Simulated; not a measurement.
# Metal on semiconductor: SiC/ZrB2, part 2 of 2

Aim: where the metal's Fermi level sits in the semiconductor's gap in SiC/ZrB2, and what the stack passes. The semiconductor is SiC zinc blende(111), undoped, with its far face capped by hydrogen, and the metal is ZrB2 AlB2(0001), with SiC wurtzite(0001) between them (whole bilayers). After relaxation the nearest pair at the metal is Zr–Si at 2.85 Å, at a slant. The common net has a side of 3.097 Å, which strains the semiconductor by +0.0 %, the layer between by +0.2 % and the metal by -2.6 %, against typed lattice constants near PBE's. The first steps treat the bulk crystals alone.

PBE DFT, plane waves, PAW files (the session's first sound run).

So far, channels of the lower lead: step 5 (the contact's transmission, atomic planes in the barrier 8 …) 0.00926.

## 6. The contact's transmission, atomic planes in the barrier 16, gap between the electrodes 22.51 Å

System of this step: SiC/ZrB2. The cell holds 49 atoms: 15 C, 15 Si, 6 Zr, 12 B and 1 H. Its edges and angles: a = 3.097 Å, b = 3.097 Å, c = 73.123 Å, α = 90.0°, β = 90.0°, γ = 120.0°. Regions: left electrode, 14 atoms (7 C and 7 Si); barrier, 16 atoms (8 C and 8 Si); right electrode, 18 atoms (6 Zr and 12 B). Vacuum lies along c.

A thicker layer between them.

Input file input.yaml:

```yaml
crystal:
  lattice:
    - [3.097, 0.0, 0.0]
    - [-1.5485, 2.6820806755, 0.0]
    - [0.0, 0.0, 73.1231926344]
  atoms:
    - { symbol: C, position: [0.66666667, 0.33333333, 0.1107719686] }
    - { symbol: Si, position: [0.0, 0.0, 0.1194164125] }
    - { symbol: C, position: [0.0, 0.0, 0.1453529591] }
    - { symbol: Si, position: [0.33333333, 0.66666667, 0.153997403] }
    - { symbol: C, position: [0.33333333, 0.66666667, 0.1799339496] }
    - { symbol: Si, position: [0.66666667, 0.33333333, 0.1885783935] }
    - { symbol: C, position: [0.66666667, 0.33333333, 0.2145149402] }
    - { symbol: Si, position: [0.0, 0.0, 0.223159384] }
[... 37 atom lines left out ...]
    - { symbol: Zr, position: [0.33333333, 0.66666667, 0.8797275071] }
    - { symbol: B, position: [0.66666667, 0.33333333, 0.9042711382] }
    - { symbol: B, position: [0.0, 0.0, 0.9042711382] }
    - { symbol: H, position: [0.66666667, 0.33333333, 0.0957288618] }
kpoints:
  mp_grid: { grid: [12, 12, 1] }
scf:
  occupations: { method: fermi_dirac, width: 0.1 }
  max_iter: 150
hamiltonian:
  xc: pbe
efield:
  axis: 3
  dipole_correction: true
output:
  transmission:
    kmesh: [18, 18]
    e_range: [-2.5, 2.5]
    de: 0.05
    leads: [[5, 7], [39, 42]]
  dos: { projected: true, e_range: [-6, 5], de: 0.05 }
  write_potential: true
  write_density: true
  volumetric_format: npy
```

Launch:

```console
$ dft run input.yaml --threads 4 --pin off --max-ram 10240MiB --backend cpu --events-out ev --progress --plain --runs-dir out
```

The job ended after 8.2 min (4 threads of Arm Neoverse N1, shared host; peak memory 3.6 GiB; 30 min of CPU time).

Numbers from this step:

```yaml
free_energy: -40312.2233 eV
fermi_energy: 9.507 eV
potential_step_in_the_lower_lead: 52 meV
potential_step_in_the_upper_lead: 140.5 meV
```

One spin. Transmission, zone mean against energy, zero at the Fermi level:

```csv
energy (eV),"transmission, zone mean"
-2.400,0.0274
-2.250,0.0539
-2.200,0.0340
-2.050,0.0513
-2.000,0.0412
-1.800,0.0116
-1.600,0.00406
-1.400,0
-1.200,0
-1.000,0
-0.800,0
-0.600,0
-0.400,0
-0.200,0
0.000,0
0.200,0
0.400,0
0.600,1.5e-7
0.800,1.3e-6
1.000,3.3e-6
1.200,1.2e-5
1.400,1.2e-4
1.600,0.0236
1.800,0.0246
2.000,0.147
2.200,0.130
2.300,0.180
2.400,0.175
```

One spin. The open channels, zone mean by energy, zero at the Fermi level:

```
energy (eV)  lower lead  upper lead
     -2.400       0.972       0.790
     -2.200       0.731           1
     -2.000       0.472       0.963
     -1.800       0.324       0.815
     -1.600       0.157        0.75
     -1.400           0       0.787
     -1.200           0       0.639
     -1.000           0       0.472
     -0.800           0       0.546
     -0.600           0       0.318
     -0.400           0       0.225
     -0.200           0       0.299
      0.000     0.00926       0.207
      0.200      0.0648       0.336
      0.400      0.0648       0.522
      0.600       0.139       0.707
      0.800       0.176       0.762
      1.000       0.213       0.849
      1.200       0.306        1.09
      1.400       0.343        1.22
      1.600       0.472        1.40
      1.800       0.528        1.60
      2.000       0.602        1.64
      2.200       0.639        1.60
      2.400       0.769        1.63
```

Projected DOS an atom over height of the atomic layer and energy from the Fermi level. Layers: H C Si C Si C Si C Si C Si C Si C Si C Si C Si C Si C Si C Si C Si C Si C Si Zr B2 Zr B2 Zr B2 Zr B2 Zr B2 Zr B2; projections on atoms miss part of the total, and the computed bands can run out at the top of the range; a column is the mean of 3 neighbouring layers, the last of those left over.

Ten even steps from '_' (0.00 states/eV) to '@' (1.00 states/eV), each cell a mean:
```
::::--::::::--::--::++@@**@@..
::::------::::::--::++%%++**..
::::--::--::--::--::++##==%%::
..::------::::::::::++##==**..
........::::::::--::++**==**..
__........::--::::..==++--++..
________......__....++++--==..
________..__________--==----__
____________________..::....__
__________________________::--
____________________....__--%%
____________________--::..::==
____________________==--::==**
......::__..__....::==++--==..
::==::--::--..--::--**##++%%++
--**==**==++--++--====++==++--
--**==++==**++%%++++==******--
--**==**==**==++++**==**++==::
--**++**==++==++==**----==--..
--++==++==++--++--==::------::
--==--==--==------==::::::::::
----------------::--::::::::::
```
Columns: height of the atomic layer (Å) from 7.94 to 66.1 (not evenly spaced); rows upwards: energy from the Fermi level (eV) from -6 to 5.

The semiconductor's channels close between -1.45 and +0.00 eV. In the worse lead the potential repeats within 140 meV, which the program flags as too much for a lead, so the metal lead, which has this step, is on the short side. At one or more of this run's solves the program warned of density in the dipole ramp over its bound, where dipole, forces and levels can be off.

## 7. The first cell with another functional

This step: r2SCAN DFT, plane waves, PAW files; ballistic transmission by layer matching between semi-infinite leads.

System of this step: SiC/ZrB2. The cell holds 41 atoms: 11 C, 11 Si, 6 Zr, 12 B and 1 H. Cell: a = 3.097 Å, b = 3.097 Å, c = 62.985 Å, α = 90.0°, β = 90.0°, γ = 120.0°. Regions: left electrode, 14 atoms (7 C and 7 Si); barrier, 8 atoms (4 C and 4 Si); right electrode, 18 atoms (6 Zr and 12 B). Vacuum lies along c.

r2SCAN opens the gap somewhat, so the first cell is run again with it to see how the barriers share the change.

Input file input.yaml:

```yaml
crystal:
  lattice:
    - [3.097, 0.0, 0.0]
    - [-1.5485, 2.6820806755, 0.0]
    - [0.0, 0.0, 62.9850297973]
  atoms:
    - { symbol: C, position: [0.66666667, 0.33333333, 0.1286019873] }
    - { symbol: Si, position: [0.0, 0.0, 0.1386378535] }
    - { symbol: C, position: [0.0, 0.0, 0.1687491848] }
    - { symbol: Si, position: [0.33333333, 0.66666667, 0.178785051] }
    - { symbol: C, position: [0.33333333, 0.66666667, 0.2088963823] }
    - { symbol: Si, position: [0.66666667, 0.33333333, 0.2189322485] }
    - { symbol: C, position: [0.66666667, 0.33333333, 0.2490435798] }
    - { symbol: Si, position: [0.0, 0.0, 0.259079446] }
[... 29 atom lines left out ...]
    - { symbol: Zr, position: [0.33333333, 0.66666667, 0.8603682701] }
    - { symbol: B, position: [0.66666667, 0.33333333, 0.8888624801] }
    - { symbol: B, position: [0.0, 0.0, 0.8888624801] }
    - { symbol: H, position: [0.66666667, 0.33333333, 0.1111375199] }
kpoints:
  mp_grid: { grid: [12, 12, 1] }
scf:
  occupations: { method: fermi_dirac, width: 0.1 }
  max_iter: 150
hamiltonian:
  xc: r2scan
efield:
  axis: 3
  dipole_correction: true
output:
  transmission:
    kmesh: [18, 18]
    e_range: [-2.5, 2.5]
    de: 0.05
    leads: [[5, 7], [31, 34]]
  dos: { projected: true, e_range: [-6, 5], de: 0.05 }
  write_potential: true
  write_density: true
  volumetric_format: npy
```

The job ended after 9.9 min (4 threads; peak memory 4.2 GiB; 39 min of CPU time).

The run converged, but its result is set aside: the leads' potential steps by 152 meV from one period to the next, far too much for a lead.

## 8. A repeat with changed settings

This step: PBE DFT, plane waves, PAW files; ballistic transmission by layer matching between semi-infinite leads; changed: output.transmission.leads = [[0, 44]].

The setting was drawn as a possible misstep, on purpose. Where the input is shown as a difference, that is against the step before, not the twin.

Edit input.yaml of step 7 so:

```diff
@@ -53,3 +53,3 @@
 hamiltonian:
-  xc: r2scan
+  xc: pbe
 efield:
@@ -58,7 +58,3 @@
 output:
-  transmission:
-    kmesh: [18, 18]
-    e_range: [-2.5, 2.5]
-    de: 0.05
-    leads: [[5, 7], [31, 34]]
+  transmission: { kmesh: [18, 18], e_range: [-2.5, 2.5], de: 0.05, leads: [[0, 44]] }
   dos: { projected: true, e_range: [-6, 5], de: 0.05 }
```

Wall time 0.08 s (4 threads); peak memory 0.096 GiB.

The input was rejected at the start.

The program's message: “Error: inconsistent input (output.transmission.leads, crystal): the lead [0, 44] names a site that the cell does not have: it has 41, counted from 0.”

The change that led to it: output.transmission.leads = [[0, 44]].

## 9. What came out

```yaml
valence_edge_of_the_semiconductor_lead_against_the_fermi_level_8_planes: -1.40 eV
conduction_edge_of_the_semiconductor_lead_against_the_fermi_level_8_planes: +0.00 eV
valence_edge_of_the_semiconductor_lead_against_the_fermi_level_16_planes: -1.45 eV
conduction_edge_of_the_semiconductor_lead_against_the_fermi_level_16_planes: +0.00 eV
```

What this shows: The metal's Fermi level lies at the conduction edge of the semiconductor (edges at -1.40 and +0.00 eV), so no Schottky barrier is left for electrons in the semiconductor, and the layer between limits the current. The edges are read from the typed mesh and energy grid, to 0.05 eV at best; the semiconductor's potential still steps by 38 meV a period, so they depend on where the lead is cut. Adding 8 atomic planes to the layer under the metal moves the conduction edge by +0.00 eV, about one grid step or less. The semiconductor is undoped and only a few nanometres thick, with its far face capped by hydrogen. A semilocal functional narrows gaps, and the two barriers add up to the gap, so their sum is too small. No spin-orbit coupling, phonons, disorder or image charges enter; the interfaces are ordered, one cell wide and lattice-matched by strain. Semilocal gaps are too small, which can bring a band edge of the barrier nearer to the Fermi level than it is.

[Logs are printed without paths, hosts, clocks, repeated set-up lines and the standing remarks that a program may print on its own settings, such as how far it seeks lower states.]

[Hosts, paths, dates, database ids (printed as entryN), source tags and the programs' standing remarks are cut or masked in the printed files.]
